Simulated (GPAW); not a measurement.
# B K-edge XANES of B on a P site (antisite) in BP monolayer

What would an atomic-resolution core-loss or X-ray measurement see at and around this defect? System: B on a P site (antisite) in BP monolayer.

Calculated with GPAW 26.7.0; X-ray absorption from dipole matrix elements to empty bands, plane-wave PAW PBE.

Most raw output is cut from this account.

### Step 1. Starting point

The cell holds 14 atoms: 8 B and 6 P. Its edges and angles: a = 8.493 Å, b = 8.493 Å, c = 10.400 Å, α = 90.0°, β = 90.0°, γ = 120.0°. It derives from BP. B on a P site (antisite), neutral, in a 14-site supercell of BP monolayer. Vacuum lies along c.

### Step 2. Relaxation

Bond lengths around the absorber set the edge shape, so the atoms are relaxed before any spectrum.

File relax.py:

```python
import numpy as np
from ase import Atoms
from ase.parallel import parprint, paropen
from gpaw import GPAW, PW, FermiDirac, Mixer, MixerDif, setup_paths
from ase.optimize import BFGS

atoms = Atoms('B8P6',
    cell=[[-8.025, 2.77994155, 0],
     [1.605, -8.33982464, 0],
     [0, 0, 10.4]],
    scaled_positions=[[0, 0, 0.5],
     [0.4285714, 0.1428571, 0.5],
     [0.8571429, 0.2857143, 0.5],
     [0.2857143, 0.4285714, 0.5],
     [0.7142857, 0.5714286, 0.5],
     [0.1428571, 0.7142857, 0.5],
     [0.5714286, 0.8571429, 0.5],
     [0.7619048, 0.8095238, 0.5],
     [0.1904762, 0.952381, 0.5],
     [0.6190476, 0.0952381, 0.5],
     [0.047619, 0.2380952, 0.5],
     [0.4761905, 0.3809524, 0.5],
     [0.9047619, 0.5238095, 0.5],
     [0.3333333, 0.6666667, 0.5]],
    pbc=True)
atoms.calc = GPAW(legacy_gpaw=True, mode=PW(400, force_complex_dtype=True), xc='PBE', setups={},
    kpts={'size': (3, 3, 1), 'gamma': True}, occupations=FermiDirac(0.08),
    charge=0, mixer=Mixer(0.05, 8, 50), maxiter=150,
    convergence={'density': 0.0001, 'eigenstates': 1e-6}, txt='relax.txt')
steps = []
opt = BFGS(atoms, logfile='-')
opt.attach(lambda: steps.append([atoms.get_potential_energy(), float(np.linalg.norm(atoms.get_forces(), axis=1).max())]))
done = opt.run(fmax=0.06, steps=35)
out = dict(done=bool(done), steps=steps, frac=atoms.get_scaled_positions().tolist())
import json
with paropen('out.json', 'w') as f:
    json.dump(out, f)
```

Launch:

```
OMP_NUM_THREADS=1 mpirun -n 4 gpaw python relax.py
```

Elapsed: 2 min, on 4 MPI ranks of Arm Neoverse V1, shared host; peak memory 0.25 GiB.

In 7 steps the energy fell by 424 meV (energies extrapolated to zero smearing) and the largest force to 0.042 eV/Å. Atom 5 (B; the text counts from 1, the script from 0) is among those that moved most, by 0.13 Å.

### Step 3. Ground state of the crystal

A plain self-consistent run shows whether there is a gap, which decides the set-up of the core-hole run.

File scf.py:

```python
import numpy as np
from ase import Atoms
from ase.parallel import parprint, paropen
from gpaw import GPAW, PW, FermiDirac, Mixer, MixerDif, setup_paths
from gpaw.test import gen
setup_paths.insert(0, '.')
gen('B', name='nch1s', xcname='PBE', corehole=(1, 0, 0), write_xml=True)
from gpaw.mpi import world
world.barrier()

atoms = Atoms('B8P6',
    cell=[[-8.025, 2.77994155, 0],
     [1.605, -8.33982464, 0],
     [0, 0, 10.4]],
    scaled_positions=[[0.9835825, 0.987053, 0.5],
     [0.4285711, 0.142857, 0.5],
     [0.8562683, 0.287205, 0.5],
     [0.2842242, 0.4262063, 0.5],
     [0.7177561, 0.5878467, 0.5],
     [0.1452221, 0.7151604, 0.5],
     [0.5843748, 0.8536726, 0.5],
     [0.7619042, 0.809524, 0.5],
     [0.1859213, 0.9534327, 0.5],
     [0.6179954, 0.0896315, 0.5],
     [0.0455314, 0.232753, 0.5],
     [0.4817975, 0.385507, 0.5],
     [0.9015073, 0.5258974, 0.5],
     [0.3386753, 0.6699208, 0.5]],
    pbc=True)
atoms.calc = calc = GPAW(legacy_gpaw=True, mode=PW(400, force_complex_dtype=True), xc='PBE', setups={7: 'nch1s'},
    kpts={'size': (3, 3, 1), 'gamma': True}, occupations=FermiDirac(0.05),
    charge=0, mixer=Mixer(0.05, 8, 50), maxiter=150,
    convergence={'density': 0.0001, 'eigenstates': 1e-6}, txt='scf.txt')
energy = atoms.get_potential_energy() + calc.get_reference_energy()
ef = calc.get_fermi_level()
out = dict(energy=energy, fermi=ef, forces=atoms.get_forces().tolist())
parprint(f'all-electron energy {energy:.4f} eV, Fermi level {ef:.4f} eV')
ev = np.array([[calc.get_eigenvalues(k, s) for k in range(len(calc.get_ibz_k_points()))] for s in range(calc.get_number_of_spins())])
out['homo'], out['lumo'], out['counts'] = ev[ev < ef].max(), ev[ev > ef].min(), sorted(set((ev < ef).sum((0, 2)).tolist()))
out['filled'] = (ev[:, 0] < ef).sum(1).tolist()
import json
with paropen('out.json', 'w') as f:
    json.dump(out, f)
```

Launch:

```
OMP_NUM_THREADS=1 mpirun -n 4 gpaw python scf.py
```

It took 28 s on 4 MPI ranks; peak memory 0.26 GiB; 1.9 min of CPU time.

The mesh shows a gap of only 0.11 eV, so the system is treated as a metal and the core electron is put at the Fermi level (neutral cell).

### Step 4. Cell without a hole, the energy reference

The photon energy needs a difference of total energies, so the cell and mesh of the coming hole run are first run without a hole.

scf.py: that of step 3 with these lines changed.

```diff
@@ -30,3 +30,3 @@
 atoms.calc = calc = GPAW(legacy_gpaw=True, mode=PW(400, force_complex_dtype=True), xc='PBE', setups={7: 'nch1s'},
-    kpts={'size': (3, 3, 1), 'gamma': True}, occupations=FermiDirac(0.05),
+    kpts={'size': (2, 2, 1), 'gamma': True}, occupations=FermiDirac(0.1),
     charge=0, mixer=Mixer(0.05, 8, 50), maxiter=150,
```

Elapsed: 23 s, on 4 MPI ranks; peak memory 0.34 GiB; 91 s of CPU time.

Reference energy: -61256.823 eV with the cores included.

### Step 5. Spectrum with XCH, B atom 5

The holes are 8.5 Å apart. In GPAW the data set carries the hole's charge, so charge=0 means a charged cell and charge=-1 a neutral one. The excited electron is kept in the cell, where it fills the lowest empty states and screens the hole. After the field has converged, empty bands are computed with the density fixed and the dipole matrix elements are summed.

The absorber has 1 B at 1.73 Å and 2 P at 1.88 Å (distorted trigonal planar; 1.7 Å from the defect atom).

File xas.py:

```python
import numpy as np
from ase import Atoms
from ase.parallel import parprint, paropen
from gpaw import GPAW, PW, FermiDirac, Mixer, MixerDif, setup_paths
from gpaw.test import gen
setup_paths.insert(0, '.')
gen('B', name='fch1s', xcname='PBE', corehole=(1, 0, 1), write_xml=True)
from gpaw.mpi import world
world.barrier()

atoms = Atoms('B8P6',
    cell=[[-8.025, 2.77994155, 0],
     [1.605, -8.33982464, 0],
     [0, 0, 10.4]],
    scaled_positions=[[0.9835825, 0.987053, 0.5],
     [0.4285711, 0.142857, 0.5],
     [0.8562683, 0.287205, 0.5],
     [0.2842242, 0.4262063, 0.5],
     [0.7177561, 0.5878467, 0.5],
     [0.1452221, 0.7151604, 0.5],
     [0.5843748, 0.8536726, 0.5],
     [0.7619042, 0.809524, 0.5],
     [0.1859213, 0.9534327, 0.5],
     [0.6179954, 0.0896315, 0.5],
     [0.0455314, 0.232753, 0.5],
     [0.4817975, 0.385507, 0.5],
     [0.9015073, 0.5258974, 0.5],
     [0.3386753, 0.6699208, 0.5]],
    pbc=True)
atoms.calc = calc = GPAW(legacy_gpaw=True, mode=PW(400, force_complex_dtype=True), xc='PBE', setups={4: 'fch1s'},
    kpts={'size': (2, 2, 1), 'gamma': True}, occupations=FermiDirac(0.1),
    charge=-1, mixer=Mixer(0.05, 8, 50), maxiter=150,
    convergence={'density': 0.0001, 'eigenstates': 1e-6}, txt='scf.txt')
energy = atoms.get_potential_energy() + calc.get_reference_energy()
ef = calc.get_fermi_level()
out = dict(energy=energy, fermi=ef, forces=atoms.get_forces().tolist())
parprint(f'all-electron energy {energy:.4f} eV, Fermi level {ef:.4f} eV')
ev = np.array([[calc.get_eigenvalues(k, s) for k in range(len(calc.get_ibz_k_points()))] for s in range(calc.get_number_of_spins())])
out['homo'], out['lumo'], out['counts'] = ev[ev < ef].max(), ev[ev > ef].min(), sorted(set((ev < ef).sum((0, 2)).tolist()))
out['filled'] = (ev[:, 0] < ef).sum(1).tolist()

from ase.units import Ha
from gpaw.xas import dipole_matrix_elements
nb = int(calc.get_number_of_electrons() / 2) + 182
top, nb = nb, nb + 8 + nb // 12
nscf = calc.fixed_density(kpts={'size': (3, 3, 1), 'gamma': True}, nbands=nb,
    convergence={'bands': top, 'eigenstates': 5e-3}, maxiter=60, txt='nscf.txt')
cell = atoms.cell.array
ops = [cell.T @ U.T @ np.linalg.inv(cell.T) for U in nscf.wfs.kd.symmetry.op_scc]
E = np.arange(-6, 28, 0.1)
fwhm = np.interp(E, [4, 25], [0.9, 3.5])
Y, X, zero, highest = 0, 0, 1e9, 1e9
for spin in range(nscf.get_number_of_spins()):
    wfs = nscf.wfs
    mine = wfs.bd.get_slice()  # this rank's bands
    A = dipole_matrix_elements(wfs.setups[4])
    eps = np.zeros((wfs.kd.nibzkpts, nb))
    d = np.zeros((3, A.shape[1], wfs.kd.nibzkpts, nb), complex)
    for kpt in wfs.kpt_u:
        if kpt.s == spin and 4 in kpt.P_ani:
            eps[kpt.k, mine] = kpt.eps_n * Ha
            d[:, :, kpt.k, mine] = (kpt.weight * wfs.nspins / 2) ** 0.5 * np.inner(A, kpt.P_ani[4])
    world.sum(eps)
    world.sum(d)
    T = np.einsum('amkn,bmkn->abkn', d, d.conj()).real
    T = sum(np.einsum('ai,ijkn,bj->abkn', R, T, R) for R in ops) / len(ops)
    empty = eps > ef
    zero, highest = min(zero, eps[empty].min()), min(highest, eps[:, top - 1].min())
    lines = [(eps, T, empty)] if spin == 0 else lines + [(eps, T, empty)]
for eps, T, empty in lines:
    f = np.einsum('aakn->akn', T).reshape(3, -1)
    x = eps.ravel() - zero
    w = np.interp(x, E, fwhm) / 2.35482
    g = np.exp(-0.5 * ((E[:, None] - x) / w) ** 2) / (w * (2 * np.pi) ** 0.5)
    Y = Y + (f * empty.ravel()) @ g.T
    X = X + (f * ~empty.ravel()) @ g.T
out.update(E=E.round(2).tolist(), xas=Y.tolist(), xes=X.tolist(), zero=zero, valid=highest - zero, nk=len(eps), nb=nb)
for i in range(0, len(E), 10):
    parprint(f'{E[i]:7.2f}', *(f'{v:10.3e}' for v in Y[:, i]))
import json
with paropen('out.json', 'w') as f:
    json.dump(out, f)
```

Launch:

```
OMP_NUM_THREADS=1 mpirun -n 4 gpaw python xas.py
```

The job ended after 2 min (4 MPI ranks; peak memory 0.47 GiB; 7.9 min of CPU time).

The B K spectrum, B atom 5, excited-electron core hole (neutral cell) (energy from the lowest empty level; intensity scaled to a mean of 1 over the first 20 eV):

```
E (eV)  isotropic  ε ∥ x  ε ∥ y  ε ∥ z
 -2.00       0.00   0.00   0.00   0.00
 -1.25       0.00   0.00   0.00   0.00
 -0.50       0.05   0.00   0.00   0.16
  0.25       0.31   0.00   0.00   0.94
  1.00       0.68   0.00   0.00   2.03
  1.75       1.02   0.00   0.00   3.05
  2.50       0.72   0.18   0.35   1.63
  3.25       1.40   1.99   1.12   1.08
  4.00       1.89   3.74   0.92   1.01
  4.75       1.28   2.23   0.93   0.69
  5.50       1.13   1.02   0.70   1.65
  6.25       0.92   1.18   0.88   0.70
  7.00       1.07   1.22   0.88   1.11
  7.75       0.99   0.88   0.88   1.23
  8.50       0.78   0.87   0.84   0.63
  9.25       0.80   1.05   0.88   0.45
 10.00       0.98   1.20   1.19   0.54
 10.75       1.17   1.08   1.59   0.84
 11.50       1.37   1.00   2.06   1.04
 12.25       1.39   0.85   2.29   1.02
 13.00       1.31   0.70   2.15   1.06
 13.75       1.13   0.69   1.68   1.00
 14.50       0.89   0.77   1.12   0.77
 15.25       0.73   0.87   0.73   0.60
 16.00       0.73   1.03   0.62   0.55
 16.75       0.84   1.23   0.72   0.56
 17.50       0.91   1.30   0.86   0.57
 18.25       0.87   1.12   0.90   0.59
 19.00       0.77   0.83   0.82   0.65
 19.75       0.68   0.62   0.71   0.71
 20.50       0.65   0.55   0.66   0.74
 21.25       0.66   0.57   0.67   0.73
 22.00       0.67   0.62   0.70   0.69
```

Main maxima below 21 eV (height): 1.6 eV (1.05), 4.0 eV (1.89), 7.1 eV (1.07), 11.9 eV (1.40) and 17.6 eV (0.91). A K edge sees empty p states; at this planar three-fold site the curve for the electric vector normal to the plane peaks at 1.6 eV, where it is mainly π* that absorbs: that direction carries over 70 % of the weight there.

The total-energy difference is 192.33 eV. One term is added: -5.59 eV, since the hole is spin-paired here and a spin-polarised one costs that much less in the free atom (computed apart). The photon energy is then 186.74 eV. The functional leaves an error of a few eV in such absolute values.

### Step 6. Spectrum with XCH, B atom 2

The holes are 8.5 Å apart. The excited electron is kept in the cell, where it fills the lowest empty states and screens the hole. After the field has converged, empty bands are computed with the density fixed and the dipole matrix elements are summed.

The absorber has 3 P at 1.88 Å (trigonal planar; 4.9 Å from the defect atom).

xas.py: that of step 5 with these lines changed.

```diff
@@ -29,3 +29,3 @@
     pbc=True)
-atoms.calc = calc = GPAW(legacy_gpaw=True, mode=PW(400, force_complex_dtype=True), xc='PBE', setups={4: 'fch1s'},
+atoms.calc = calc = GPAW(legacy_gpaw=True, mode=PW(400, force_complex_dtype=True), xc='PBE', setups={1: 'fch1s'},
     kpts={'size': (2, 2, 1), 'gamma': True}, occupations=FermiDirac(0.1),
@@ -55,3 +55,3 @@
     mine = wfs.bd.get_slice()  # this rank's bands
-    A = dipole_matrix_elements(wfs.setups[4])
+    A = dipole_matrix_elements(wfs.setups[1])
     eps = np.zeros((wfs.kd.nibzkpts, nb))
@@ -59,5 +59,5 @@
     for kpt in wfs.kpt_u:
-        if kpt.s == spin and 4 in kpt.P_ani:
+        if kpt.s == spin and 1 in kpt.P_ani:
             eps[kpt.k, mine] = kpt.eps_n * Ha
-            d[:, :, kpt.k, mine] = (kpt.weight * wfs.nspins / 2) ** 0.5 * np.inner(A, kpt.P_ani[4])
+            d[:, :, kpt.k, mine] = (kpt.weight * wfs.nspins / 2) ** 0.5 * np.inner(A, kpt.P_ani[1])
     world.sum(eps)
```

Wall time 2 min (4 MPI ranks); peak memory 0.46 GiB.

The B K spectrum, B atom 2, excited-electron core hole (neutral cell) (energy from the lowest empty level; intensity scaled to a mean of 1 over the first 20 eV):

```
E (eV)  isotropic  ε ∥ x  ε ∥ z
  -2.0       0.00   0.00   0.00
  -1.4       0.00   0.00   0.00
  -0.8       0.06   0.00   0.17
  -0.2       0.75   0.00   2.24
   0.4       1.58   0.00   4.75
   1.0       0.78   0.00   2.35
   1.6       0.49   0.04   1.40
   2.2       0.51   0.61   0.31
   2.8       1.51   1.85   0.83
   3.4       2.35   2.91   1.24
   4.0       1.74   2.31   0.59
   4.6       1.43   1.35   1.58
   5.2       1.05   1.04   1.06
   5.8       1.17   1.60   0.31
   6.4       1.38   1.73   0.70
   7.0       1.31   1.41   1.12
   7.6       0.96   1.01   0.86
   8.2       0.80   0.88   0.64
   8.8       0.92   1.09   0.58
   9.4       0.95   1.13   0.59
  10.0       0.89   0.95   0.78
  10.6       0.87   0.83   0.95
  11.2       0.87   0.82   0.97
  11.8       0.92   0.88   1.00
  12.4       1.02   0.98   1.10
  13.0       1.05   1.03   1.11
  13.6       0.99   0.97   1.05
  14.2       0.89   0.85   0.95
  14.8       0.79   0.78   0.81
  15.4       0.77   0.82   0.67
  16.0       0.82   0.93   0.60
  16.6       0.88   1.03   0.57
  17.2       0.87   1.02   0.57
  17.8       0.78   0.88   0.57
  18.4       0.66   0.69   0.59
  19.0       0.56   0.52   0.62
  19.6       0.51   0.45   0.63
  20.2       0.52   0.46   0.63
  20.8       0.57   0.54   0.63
  21.4       0.64   0.65   0.62
```

Main maxima below 21 eV (height): 0.3 eV (1.58), 3.5 eV (2.35), 6.6 eV (1.39), 9.2 eV (0.96), 12.9 eV (1.06) and 16.8 eV (0.89). A K edge sees empty p states; at this planar three-fold site the curve for the electric vector normal to the plane peaks at 0.3 eV, where it is mainly π* that absorbs: that direction carries over 70 % of the weight there.

The total-energy difference is 192.95 eV. With the free-atom term of -5.59 eV for this edge, the photon energy is 187.36 eV.

### Step 7. The sites side by side

```
atom                                                                             surroundings  onset shift (eV)  energy of the highest intensity below 16 eV
   5  1 B at 1.73 Å and 2 P at 1.88 Å (distorted trigonal planar; 1.7 Å from the defect atom)             +0.00                                          4.0
   2                              3 P at 1.88 Å (trigonal planar; 4.9 Å from the defect atom)             +0.62                                          3.5
```

On one energy scale, from the first site's zero:

```
E (eV)  atom 5  atom 2
  -2.0    0.00    0.00
  -1.0    0.00    0.00
   0.0    0.23    0.15
   1.0    0.68    1.58
   2.0    0.91    0.60
   3.0    1.03    0.74
   4.0    1.89    2.34
   5.0    1.17    1.45
   6.0    0.92    0.99
   7.0    1.07    1.38
   8.0    0.92    1.10
   9.0    0.76    0.83
  10.0    0.98    0.95
  11.0    1.25    0.87
  12.0    1.40    0.88
  13.0    1.31    1.01
  14.0    1.05    1.02
  15.0    0.77    0.85
  16.0    0.73    0.77
  17.0    0.87    0.86
  18.0    0.90    0.85
  19.0    0.77    0.66
  20.0    0.66    0.52
  21.0    0.65    0.53
  22.0    0.67    0.63
```

### Step 8. Runs not followed above

These runs aren't followed: redraws of a spectrum that repeat one shown, runs with a planted fault or a state judged unsound, or a program's part that gave no sound spectrum.

| program | step | status | elapsed |
| --- | --- | --- | --- |
| GPAW | spectrum with XCH | converged | 1.9 min |

### Step 9. Summary of results

* absorber and edge: B K, atom 5 of the ground-state input (counted from 1)
* surroundings: 1 B at 1.73 Å and 2 P at 1.88 Å (distorted trigonal planar; 1.7 Å from the defect atom)
* highest intensity below 16 eV: 4.0 eV above the zero, height 1.89
* photon energy of the zero, with the added terms: 186.7 eV (raw 192.3 eV; uncertain by a few eV)

In words: The B K edge of atom 5, with 1 B at 1.73 Å and 2 P at 1.88 Å (distorted trigonal planar; 1.7 Å from the defect atom), has its highest intensity of the first 16 eV at 4.0 eV above the zero, near 191 eV in photon energy (uncertain by a few eV), 1.9 times the mean level of the first 20 eV (Gaussian full width 0.9 eV up to 4 eV, rising linearly to 3.5 eV at 25 eV). The B K spectra of the 2 sites differ in shape by up to 27 % r.m.s. after the best shift, and their zeros spread over 0.62 eV. At the B K edge of atom 5 polarisation matters most near 1.6 eV, where the curves differ by 3.2 on this scale. The cell shows no gap over 0.35 eV; the host's own band filling, the defect's levels or the functional may be the cause. Some eV above the zero the states pass the vacuum level, and features normal to the sheet may then be states of the box. In so small a cell the defects form an ordered array, and no site is far from one. The mesh is coarse (0.28 Å⁻¹ between points), so small maxima may be mesh ripples.

[Logs are printed without paths, hosts, clocks, repeated set-up lines and the standing remarks that a program may print on its own settings, such as how far it seeks lower states.]

[Hosts, paths, dates, database ids (printed as entryN), source tags and the programs' standing remarks are cut or masked in the printed files.]

[Lists of maxima count a maximum above −3 eV only where it reaches 4 % of the highest in the window and stands out from its surroundings by 2 % of it (1.5 % where it reaches 55 %); shoulders and weaker maxima are passed over, and of the rest the first, up to two pre-edge ones and the few strongest are named.]
